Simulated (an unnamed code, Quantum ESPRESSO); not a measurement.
## MgO (001), rock salt: a film clamped to its substrate

A thin film takes the in-plane lattice of its substrate and is free along the normal. How do the free axis and the stress follow the misfit? The strained cell has c along the film normal; unstrained it is a = 2.9805 Å, b = 2.9805 Å, c = 4.2151 Å, α = 90.00°, β = 90.00°, γ = 90.00°, with 4 atoms.

Calculated with the unnamed code, PBEsol, PAW files of the set soft_1, cutoff 600 eV, Fermi–Dirac smearing 0.02 eV, k-mesh 9×9×7, no spin polarisation, no spin-orbit coupling.

Relaxed positions at 0 %:

```csv
atom,x,y,z
Mg,0.0000,0.0000,0.0000
Mg,0.5000,0.5000,0.5000
O,0.0000,0.0000,0.5000
O,0.5000,0.5000,0.0000
```

| ε∥ (%) | a (Å) | c (Å) | ε⊥ (%) | σ (GPa, tension positive) |
| --- | --- | --- | --- | --- |
| −3 | 2.8911 | 4.2995 | 2.002 | −11.89 |
| −1 | 2.9507 | 4.2418 | 0.633 | −3.49 |
| 0 | 2.9805 | 4.2151 | 0.000 | 0.00 |
| 1 | 3.0103 | 4.1898 | −0.600 | 3.07 |
| 2 | 3.0402 | 4.1659 | −1.167 | 5.76 |
| 3 | 3.0699 | 4.1432 | −1.707 | 8.11 |

**Question.** A film of this kind shows the reflection with d = c/4 at 2θ = 92.375° (Cu Kα1, λ = 1.5406 Å). What are its in-plane strain and stress?

Least squares with y = y0 + y1 ε + y2 ε² (ε in %) gives ε⊥ = 0.001 + (−0.6178) ε + (0.0164) ε² and σ = −0.01 + (3.324) ε + (−0.210) ε² GPa. The linear terms put the ratio of free to applied strain at −0.618 and the biaxial modulus at 332 GPa.

Bragg's law gives c = 4λ/(2 sin θ) = 4.2699 Å, so ε⊥ = 1.300 %. Solving the quadratic for the root near zero gives ε∥ = −2.00 % and σ = −7.48 GPa. The run was made at −2 % and its stress is −7.43 GPa.

For a cubic crystal strained in (001), ε⊥/ε∥ = −R with R = 2C12/C11, the modulus is C11 + C12 − 2C12²/C11 = C11(1 + R/2 − R²/2), so C11 = 297 GPa and C12 = 92 GPa.

The negative ε² term means that the crystal stiffens in compression and softens in tension.

The same fit over all rows at other levels or in other programs gives the strain ratio = −0.618 with PBEsol (Quantum ESPRESSO, GBRV).

Wall times in the study that this comes from, which may hold more runs than are used here (PBEsol, MgO), on shared hosts:

| program | run | atoms | k-mesh | cutoff | hardware | runs | wall time |
| --- | --- | --- | --- | --- | --- | --- | --- |
| unnamed code | cell relaxation | 2 | 11×11×11 | 600 eV | 8 threads of Arm Neoverse N1 | 1 | 2.3 s |
| unnamed code | cell relaxation and bands | 4 | 9×9×7 | 600 eV | 8 threads of Arm Neoverse N1 | 7 | 4.8 to 8.2 s each |

[Logs are printed without paths, hosts, clocks, repeated set-up lines and the standing remarks that a program may print on its own settings, such as how far it seeks lower states.]

[This study's Quantum ESPRESSO runs used version 7.5.]
